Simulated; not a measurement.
# H-GeGe-H chair monolayer in a perpendicular field, part 2 of 2

Wanted: the out-of-plane response of the H-GeGe-H chair monolayer. A positive field points along +c.

Plane-wave DFT, PBE-D3(BJ), built-in PAW (set soft_1); PAW set soft_1.

So far. Step 2 (Relaxing the slab): The lattice constant a goes from 3.960 to 4.043 Å.

## (3) Atoms held, field 0

A sawtooth potential applies the field, turning back in the middle of the vacuum. With the dipole correction the typed value is the field outside the slab. The induced dipole is small, so the SCF threshold is tight.

The cell differs from the one that the last finished run ended in (c 38.620 → 21.843 Å).

The input, input.yaml:

```yaml
crystal:
  lattice:
    - [4.0425833314, 0.0, 0.0]
    - [-2.0212916657, 3.5009798619, 0.0]
    - [0.0, 0.0, 21.8426014708]
  atoms:
    - { symbol: H, position: [0.6666666667, 0.3333333333, 0.4120388321] }
    - { symbol: Ge, position: [0.6666666667, 0.3333333333, 0.4830111803] }
    - { symbol: Ge, position: [0.3333333333, 0.6666666667, 0.5169888197] }
    - { symbol: H, position: [0.3333333333, 0.6666666667, 0.5879611679] }
kpoints:
  mp_grid: { grid: [12, 12, 1] }
  band_path:
    path: [[0, 0, 0], [0.5, 0, 0], [0.33333333, 0.33333333, 0], [0, 0, 0]]
    npoints: 16
hamiltonian:
  xc: pbe
  dispersion: d3bj
  pseudopotentials: { kind: paw, paw: { folder: soft_1 } }
scf:
  occupations: { method: fermi_dirac, width: 0.02585 }
  convergence: { dr2_threshold: 1.0e-10 }
efield:
  axis: 3
  dipole_correction: true
  ramp_position: 0.97
  ramp_width: 0.06
  amplitude: 0
output:
  dos: { projected: true, e_range: [-6, 5] }
  write_potential: true
  write_density: true
  volumetric_format: npy
  elf: true
```

The run is started by

```console
$ dft run input.yaml --threads 2 --pin off --max-ram 3072MiB --backend cpu --events-out ev --progress --plain --runs-dir out
```

Numbers of over 12 decimals in the logs are rounded to 6 here.

Output:

```text
[...]
Crystal: 4 atoms, lattice volume = 309.138 Å³
Basis set: ecut = 420 eV, 6037 PW (Γ)
Bands: 19, of which v1, the nominal top of the filled ones, is band 15 counted from 1 (14 counted from 0)
Symmetry: 6 space group operations
k-points: 19 of 144 (time reversal used)
[...]
SCF iter   1: F=—  HF=-8622.177051 eV  |F-HF|=—  |Δ(HF+E_count)|=         —  Δρ=2.63e-2  dr2=1.81e0  ethr=3.10e-3  p=-0.000 e·Å  D=-6.59e-15 V/Å  ΔV_dip=0.00 eV  dr2_dipole=5.16e-10  V_vac-E_F(+/−)=6.00/6.00 eV  ⟨swp⟩=7.3  Hψ=2068  notcnv=0
efield: sawtooth ramp at fractional position 0.9700 (set: `efield.ramp_position`, or a place that a band, a saddle search or an elastic batch's reference lends), width 0.0600; the density the first Hamiltonian is built on has a dipole p = -0.000 e·Å; the dipole correction subtracts the counter field D = -6.59e-15 V/Å, which shifts the + side's vacuum level by +0.00 eV against the − side's; the planar-averaged density in the ramp window peaks in size at 1.5e-6 e/Å³
[...]
SCF iter   2: F=—  HF=-8621.748544 eV  |F-HF|=—  |Δ(HF+E_count)|=   4.29e-1  Δρ=1.13e-2  dr2=3.59e-1  ethr=3.10e-3  p=-0.000 e·Å  D=-8.89e-6 V/Å  ΔV_dip=0.00 eV  dr2_dipole=1.24e-9  V_vac-E_F(+/−)=5.32/5.32 eV  ⟨swp⟩=3.0  Hψ=684  notcnv=0
[...]
SCF iter  11: F=-8621.658262 eV  HF=-8621.658262 eV  |F-HF|=1.64e-11  |Δ(HF+E_count)|=  2.04e-10  Δρ=6.17e-8  dr2=1.54e-11  ethr=1.00e-12  p=-0.000 e·Å  D=-1.65e-7 V/Å  ΔV_dip=0.00 eV  dr2_dipole=1.42e-13  V_vac-E_F(+/−)=4.33/4.33 eV  ⟨swp⟩=3.2  Hψ=817  notcnv=0
the search or the solves at the SCF's close seem to have found levels that the self-consistency loop had missed (the run counts 1). By its estimate they hold under 1e-12 electrons; where the run keeps them, the occupations were computed again with them
SCF 1 converged in 11 iterations: F = -8621.658262 eV  dr2 = 1.54e-11
[...]
NSCF: frozen V_eff on 49 k-points
efield: sawtooth ramp at fractional position 0.9700 (kept from the solve that this one continues, or follows in the run), width 0.0600; the density the first Hamiltonian is built on has a dipole p = -0.000 e·Å; the dipole correction subtracts the counter field D = -1.65e-7 V/Å, which shifts the + side's vacuum level by +0.00 eV against the − side's; the planar-averaged density in the ramp window peaks in size at 2.2e-6 e/Å³
[...]
SCF converged after 11 iterations
Free energy (F): -8621.658262 eV
[...]
Internal energy: -8621.658262 eV  (E = F + TS)
E sigma→0 (E₀):  -8621.658262 eV
Fermi energy:    -2.343710 eV
Dipole field:    D = 0.000000 V/Å  (p = 0.000000 e·Å, saw-weighted, corrected)
Work function:   Φ+ = 4.3289 eV   Φ− = 4.3289 eV
Levels:          The Fermi level and band energies are counted from a zero that moves with the ramp; work functions are not
[...]
--- Band table (eV; the first three rows and the last of 19) ---
  k-point 0: bands = [... 11 lower, -9.1490, -5.4101, -2.9079, -2.9079, -1.7976, 0.8699, 1.2420, 1.2420]
  k-point 1: bands = [... 11 lower, -9.1530, -5.4143, -3.7862, -3.0657, -0.9949, 0.9382, 1.0381, 1.5133]
  k-point 2: bands = [... 11 lower, -9.1945, -5.4400, -4.9205, -3.4277, -0.4616, 1.1066, 1.2463, 2.0518]
  k-point 18: bands = [... 11 lower, -11.3336, -6.1643, -5.9731, -5.9731, 1.4154, 1.6463, 1.6463, 3.9430]
```

Elapsed: 22 s, on 2 threads of Arm Neoverse N1, shared host; peak memory 0.5 GiB; 42 s of CPU time.

This step gave:

```
gap on the k-mesh                  : 1.110 eV
dipole along the normal            : 4.14e-7 e·Å
gap along the path                 : 1.110 eV
smallest direct gap along the path : 1.110 eV
ionisation energy, upper face      : 4.893 eV
electron affinity, upper face      : 3.783 eV
gap, the smaller of path and mesh  : 1.110 eV
```

Running mean over a fixed 2.8 Å (it still follows the layers) of the planar mean; the ramp of the sawtooth is left out. Table of electron's electrostatic potential energy less the Fermi level by z:

z (Å), electron's electrostatic potential energy less the Fermi level (eV) and a bar from the least value:
```
        3       4.33 ##############################
        4       4.33 ##############################
        5       4.33 ##############################
        6       4.33 ##############################
        7       4.28 ##############################
        8       3.71 ############################
        9       1.77 ####################
       10      -2.18 #####
       11      -3.61 
       12      -1.62 ########
       13       2.26 ######################
       14       3.82 ############################
       15       4.30 ##############################
       16       4.33 ##############################
       17       4.33 ##############################
       18       4.33 ##############################
```

The density of states has structure finer than the step of the table below, so its rows give means over 0.2 eV, whole bins alone (the curve runs from -6 to 2.52 eV). Peaks (eV: height): -4.18: 5.21, -3.90: 6.29, -3.60: 4.10, -3.35: 6.20, -3.08: 7.60, 1.91: 1.60.

Density of states against energy, zero at the Fermi level of the run, which the smearing sets inside the gap; means over each step:

| energy (eV) | density of states (states/eV a cell) |
| --- | --- |
| -4.4 | 0 |
| -4.2 | 1.82 |
| -4.0 | 3.40 |
| -3.8 | 1.92 |
| -3.6 | 1.95 |
| -3.4 | 4.47 |
| -3.2 | 4.63 |
| -3.0 | 2.08 |
| -2.8 | 1.05 |
| -2.6 | 1.03 |
| -2.4 | 1.13 |
| -2.2 | 1.44 |
| -2.0 | 1.22 |
| -1.8 | 0.870 |
| -1.6 | 0.709 |
| -1.4 | 0.620 |
| -1.2 | 0.491 |
| -1.0 | 0.455 |
| -0.8 | 0.350 |
| -0.6 | 0.162 |
| -0.4 | 0 |
| -0.2 | 0 |
| 0.0 | 0 |
| 0.2 | 0 |
| 0.4 | 0 |
| 0.6 | 0.00773 |
| 0.8 | 0.0329 |
| 1.0 | 0.0587 |
| 1.2 | 0.0846 |
| 1.4 | 0.331 |
| 1.6 | 0.979 |
| 1.8 | 1.39 |
| 2.0 | 1.36 |
| 2.2 | 1.04 |
| 2.4 | 0.656 |

Projected DOS per atom over height of the atomic layer and energy from the Fermi level. Layers: H Ge Ge H from below.

Ten even steps from '_' (0.00 states/eV) to '@' (1.17 states/eV), each cell a mean:
```
__----__
__++++__
__----__
________
________
________
________
________
__....__
__::::__
__::::__
__====__
__++++__
__====__
++%%%%++
++@@@@++
::%%%%::
..----..
________
________
________
________
```
Columns: height of the atomic layer (Å) from 9 to 12.8 (not evenly spaced); rows upwards: energy from the Fermi level (eV) from -5.96 to 2.5.

Electronic bands along the path, in eV, zero at the Fermi level of the run, which the smearing sets inside the gap:

| point | band 12 | band 13 | band 14 | band 15 | band 16 | band 17 | band 18 | band 19 |
| --- | --- | --- | --- | --- | --- | --- | --- | --- |
| Γ | -6.81 | -3.07 | -0.56 | -0.56 | 0.55 | 3.21 | 3.59 | 3.59 |
| halfway | -7.02 | -3.51 | -3.11 | -1.48 | 1.73 | 3.72 | 3.89 | 4.96 |
| M | -8.27 | -4.20 | -3.37 | -2.08 | 1.40 | 3.21 | 4.13 | 6.06 |
| halfway | -8.41 | -4.07 | -3.43 | -3.02 | 3.04 | 3.39 | 4.31 | 4.74 |
| K | -8.99 | -3.82 | -3.63 | -3.63 | 3.76 | 3.99 | 3.99 | 6.29 |
| halfway | -7.16 | -3.62 | -3.21 | -2.15 | 3.19 | 3.23 | 3.89 | 4.76 |
| Γ | -6.81 | -3.07 | -0.56 | -0.56 | 0.55 | 3.21 | 3.59 | 3.59 |

The electronic bands as a text plot (rows in eV, shown from -8.6 to 3.6 only):

```
    3.3 |++++++++       ++++++++++++++          +++++++++++++++++
    2.8 |                         ++                  +++
    2.3 |                        +                       +
    1.8 |    +++++++++         ++                         +++
    1.3 |  ++         +++++++++                              ++
    0.8 | +                                                    +
    0.3 |+                                                      +
   -0.2 |
   -0.7 |******                                             *****
   -1.2 |  *   ****                                      *** **
   -1.7 |   *      ******                             ***   *
   -2.2 |    ***         ********                  ***    **
   -2.7 |       *                **             ***      *
   -3.2 |*****************************      *********************
   -3.8 |          ***               *****************
   -4.3 |             ***************
   -4.8 |
   -5.3 |
   -5.8 |
   -6.3 |
   -6.8 |***********                                  ***********
   -7.3 |           ****                         *****
   -7.8 |               **                     **
   -8.3 |                 ***********       ***
         Γ                   M           K                      Γ
```

ELF in the ca plane at fractional y = 0.333, with atoms of H and Ge within 0.2 Å of it. It is the smooth field of the valence electrons, not physical close to the nuclei.

Ten even steps from '0' (0.00 × 1e-1) to '9' (9.99 × 1e-1), each cell a mean:
```
00000000000000013677643456653100000000000000
00000000000000147999985334553100000000000000
00000000000000379999996211343100000000000000
00000000000000379999996242343100000000000000
00000000000000369999996322443100000000000000
00000000000000147999975334553100000000000000
00000000000000002466533456653101100000000000
00000000000000000001101356543223431000000000
00000000000000000000000245433346653100000000
00000000000000000000000245433246653100000000
00000000000000000011111356643223321000000000
```
Columns run along c (16.0 Å, from fractional 0.08 to 0.81 of the cell), rows up along a (4.0 Å). Atoms in or near the plane, at fractional coordinates: H at (0.41, 0.67), Ge at (0.48, 0.67).

Electrostatic potential energy in the ca plane at fractional y = 0.333, with atoms of H and Ge within 0.2 Å of it. With pseudopotentials it is smooth inside the atoms' cores, unlike the true potential.

Values in eV, 6 rows by 16 columns, each cell a mean:
```
  2   2   2   2   2   2   2   0 -10 -10   0   2   2   2   2   2
  2   2   2   2   2   2   0 -14 -20 -20  -2   2   2   2   2   2
  2   2   2   2   2   2   1  -9 -18 -19  -1   2   2   2   2   2
  2   2   2   2   2   2   2   1  -5  -6   0   2   2   2   2   2
  2   2   2   2   2   2   2   2   0  -4  -1   1   2   2   2   2
  2   2   2   2   2   2   2   1   0  -3  -1   2   2   2   2   2
```
Columns run along c (16.0 Å, from fractional 0.08 to 0.81 of the cell; values clipped at the 3rd and 97th percentile), rows up along a (4.0 Å). Atoms in or near the plane, at fractional coordinates: H at (0.41, 0.67), Ge at (0.48, 0.67).

Valence density in the ca plane at fractional y = 0.333, with atoms of H and Ge within 0.2 Å of it. It is the smooth field of the valence electrons, not physical close to the nuclei.

Ten steps, logarithmic in the rise over the least value, from '0' (0 e/Å³) to '9' (35 e/Å³), each cell a mean:
```
00000000000000000000000111100000000000000000
00000000000000000000111233110000000000000000
00000000000000000001222587310000000000000000
00000000000000000002332699410000000000000000
00000000000000000001222476310000000000000000
00000000000000000000011122110000000000000000
00000000000000000000000011100000000000000000
00000000000000000000000001100000000000000000
00000000000000000000000000100000000000000000
00000000000000000000000001100000000000000000
00000000000000000000000001100000000000000000
```
Columns run along c (16.0 Å, from fractional 0.08 to 0.81 of the cell), rows up along a (4.0 Å). Atoms in or near the plane, at fractional coordinates: H at (0.41, 0.67), Ge at (0.48, 0.67).

The gap is 1.11 eV, with the valence edge 4.89 eV and the conduction edge 3.78 eV under the upper vacuum level.

## (4) Atoms held, field 0.1 V/Å

Edit input.yaml of step 3 so:

```diff
@@ -25,7 +25,6 @@
   dipole_correction: true
-  ramp_position: 0.97
-  ramp_width: 0.06
-  amplitude: 0
+  ramp_position: 0.9089
+  ramp_width: 0.1822
+  amplitude: 0.1
 output:
-  dos: { projected: true, e_range: [-6, 5] }
   write_potential: true
@@ -33,2 +32 @@
   volumetric_format: npy
-  elf: true
```

Output:

```text
[...]
Crystal: 4 atoms, lattice volume = 309.138 Å³
Basis set: ecut = 420 eV, 6037 PW (Γ)
Bands: 19, of which v1, the nominal top of the filled ones, is band 15 counted from 1 (14 counted from 0)
Symmetry: 6 space group operations
k-points: 19 of 144 (time reversal used)
[...]
--- Band table (eV; the first three rows and the last of 19) ---
  k-point 0: bands = [... 11 lower, -9.1496, -5.4106, -2.9084, -2.9084, -1.7983, 0.8266, 1.2415, 1.2415]
  k-point 1: bands = [... 11 lower, -9.1536, -5.4148, -3.7868, -3.0662, -0.9957, 0.8809, 1.0616, 1.5128]
  k-point 2: bands = [... 11 lower, -9.1951, -5.4406, -4.9209, -3.4282, -0.4625, 1.0538, 1.2743, 1.9505]
  k-point 18: bands = [... 11 lower, -11.3262, -6.1648, -5.9902, -5.9570, 1.4141, 1.6393, 1.6502, 3.9377]
[key lines of the parts left out:]
SCF converged after 11 iterations
Free energy (F): -8621.659757 eV
Fermi energy:    -2.344324 eV
Dipole field:    D = 0.017502 V/Å  (p = 0.029900 e·Å, saw-weighted, corrected)
```

Run time: 22 s. Hardware: 2 threads; peak memory 0.47 GiB.

The dipole is 0.0299 e·Å, and the gap 1.110 eV.

## (5) Atoms held, field -0.1 V/Å

Edit input.yaml of step 4 so:

```diff
@@ -27,3 +27,3 @@
   ramp_width: 0.1822
-  amplitude: 0.1
+  amplitude: -0.1
 output:
```

Output:

```text
[...]
Crystal: 4 atoms, lattice volume = 309.138 Å³
Basis set: ecut = 420 eV, 6037 PW (Γ)
Bands: 19, of which v1, the nominal top of the filled ones, is band 15 counted from 1 (14 counted from 0)
Symmetry: 6 space group operations
k-points: 19 of 144 (time reversal used)
[...]
--- Band table (eV; the first three rows and the last of 19) ---
  k-point 0: bands = [... 11 lower, -9.1496, -5.4106, -2.9084, -2.9084, -1.7983, 0.8266, 1.2415, 1.2415]
  k-point 1: bands = [... 11 lower, -9.1536, -5.4148, -3.7868, -3.0662, -0.9957, 0.8809, 1.0616, 1.5128]
  k-point 2: bands = [... 11 lower, -9.1951, -5.4406, -4.9209, -3.4282, -0.4625, 1.0538, 1.2743, 1.9505]
  k-point 18: bands = [... 11 lower, -11.3262, -6.1648, -5.9902, -5.9570, 1.4141, 1.6393, 1.6502, 3.9377]
[key lines of the parts left out:]
SCF converged after 11 iterations
Free energy (F): -8621.659757 eV
Fermi energy:    -2.344324 eV
Dipole field:    D = -0.017502 V/Å  (p = -0.029900 e·Å, saw-weighted, corrected)
```

It took 22 s on 2 threads; peak memory 0.47 GiB.

The dipole is -0.0299 e·Å, and the gap 1.110 eV.

## (6) Response, atoms held

This step: plane-wave DFT, PBE-D3(BJ), built-in PAW (set soft_1); response to a field along the normal, atoms held; PAW set soft_1.

The dipoles give the slope, and the difference of two potentials shows where the field is screened.

Numbers from this step:

```yaml
equivalent_conductor_thickness_p_eps_0ae: 3.823 Å
distance_between_the_outer_atoms: 3.843 Å
```

Table of dipole of the cell by applied field:

| applied field (V/Å) | dipole of the cell (e·Å) |
| --- | --- |
| -0.1000 | -0.0299 |
| 0.0000 | 4.1e-7 |
| 0.1000 | 0.0299 |

Local field over the applied field, running mean. From the potentials at -0.1 and 0.1 V/Å; running mean over 2.5 Å. Table of local field over applied field by z:

| z (Å) | local field over applied field |
| --- | --- |
| 4.5 | 1.000 |
| 5.0 | 1.000 |
| 5.5 | 0.999 |
| 6.0 | 0.996 |
| 6.5 | 0.987 |
| 7.0 | 0.962 |
| 7.5 | 0.902 |
| 8.0 | 0.791 |
| 8.5 | 0.652 |
| 9.0 | 0.507 |
| 9.5 | 0.343 |
| 10.0 | 0.201 |
| 10.5 | 0.136 |
| 11.0 | 0.129 |
| 11.5 | 0.147 |
| 12.0 | 0.240 |
| 12.5 | 0.396 |
| 13.0 | 0.554 |
| 13.5 | 0.697 |
| 14.0 | 0.830 |
| 14.5 | 0.926 |
| 15.0 | 0.973 |
| 15.5 | 0.991 |
| 16.0 | 0.997 |
| 16.5 | 0.999 |
| 17.0 | 1.000 |
| 17.5 | 1.000 |

Electrons, planar mean, per unit field. Induced electron density against z:

| z (Å) | induced electron density (e/Å³ per V/Å) |
| --- | --- |
| 4.5 | 3.8e-7 |
| 5.0 | 1.4e-6 |
| 5.5 | 4.8e-6 |
| 6.0 | 1.7e-5 |
| 6.5 | 5.5e-5 |
| 7.0 | 1.7e-4 |
| 7.5 | 5.0e-4 |
| 8.0 | 0.00130 |
| 8.5 | 0.00268 |
| 9.0 | 0.00279 |
| 9.5 | 5.2e-4 |
| 10.0 | 0.00124 |
| 10.5 | 0.00210 |
| 11.0 | -3.1e-4 |
| 11.5 | -0.00256 |
| 12.0 | -5.8e-4 |
| 12.5 | -0.00106 |
| 13.0 | -0.00315 |
| 13.5 | -0.00223 |
| 14.0 | -9.8e-4 |
| 14.5 | -3.6e-4 |
| 15.0 | -1.2e-4 |
| 15.5 | -3.8e-5 |
| 16.0 | -1.1e-5 |
| 16.5 | -3.3e-6 |
| 17.0 | -9.1e-7 |
| 17.5 | -2.6e-7 |

The smaller of the gaps on the path and on the k-mesh, counted as 0 under 0.03 eV. The gap stays at 1.11 eV for applied field from -0.1 to 0.1 V/Å.

By hand: between -0.1 and 0.1 V/Å the dipole changes by 0.05980 e·Å, a slope of 0.2990 e·Å²/V. A perfect conductor of thickness t has p = ε₀AEt, so t = 180.95 × 0.2990 / 14.153 = 3.82 Å (e/ε₀ = 180.95 V·Å, A in Å²).

The induced dipole is that of a conductor 3.82 Å thick.

## (7) Outcome

* gap without field: 1.11 eV
* ionisation energy, upper face: 4.89 eV
* electron affinity, upper face: 3.78 eV
* equivalent conductor thickness, atoms held: 3.82 Å

**Reading.** The induced dipole equals that of a perfect conductor 3.82 Å thick, while the outer atoms lie 3.84 Å apart; an out-of-plane ε follows only once a thickness t is chosen, by 1 − 1/ε = 3.82 Å / t. The gap stays within 0.01 eV of 1.11 eV over the fields run, up to 0.1 V/Å in size. Semilocal functionals give gaps that are too small, and excitons are not included. Spin-orbit coupling is left out.

[Logs are printed without paths, hosts, clocks, repeated set-up lines and the standing remarks that a program may print on its own settings, such as how far it seeks lower states.]

[Hosts, paths, dates, database ids (printed as entryN), source tags and the programs' standing remarks are cut or masked in the printed files.]

[Maps of the electrostatic potential energy from the program leave out the sawtooth potential of an applied field or a dipole correction, so their vacuum need not be flat; planar profiles and work functions include it.]

[The density of states shown here was stored with 400 of the rows of the run's finer table, so its peaks can read low, often by over a quarter, or be missed, and its means over a window can be off by a tenth or more.]
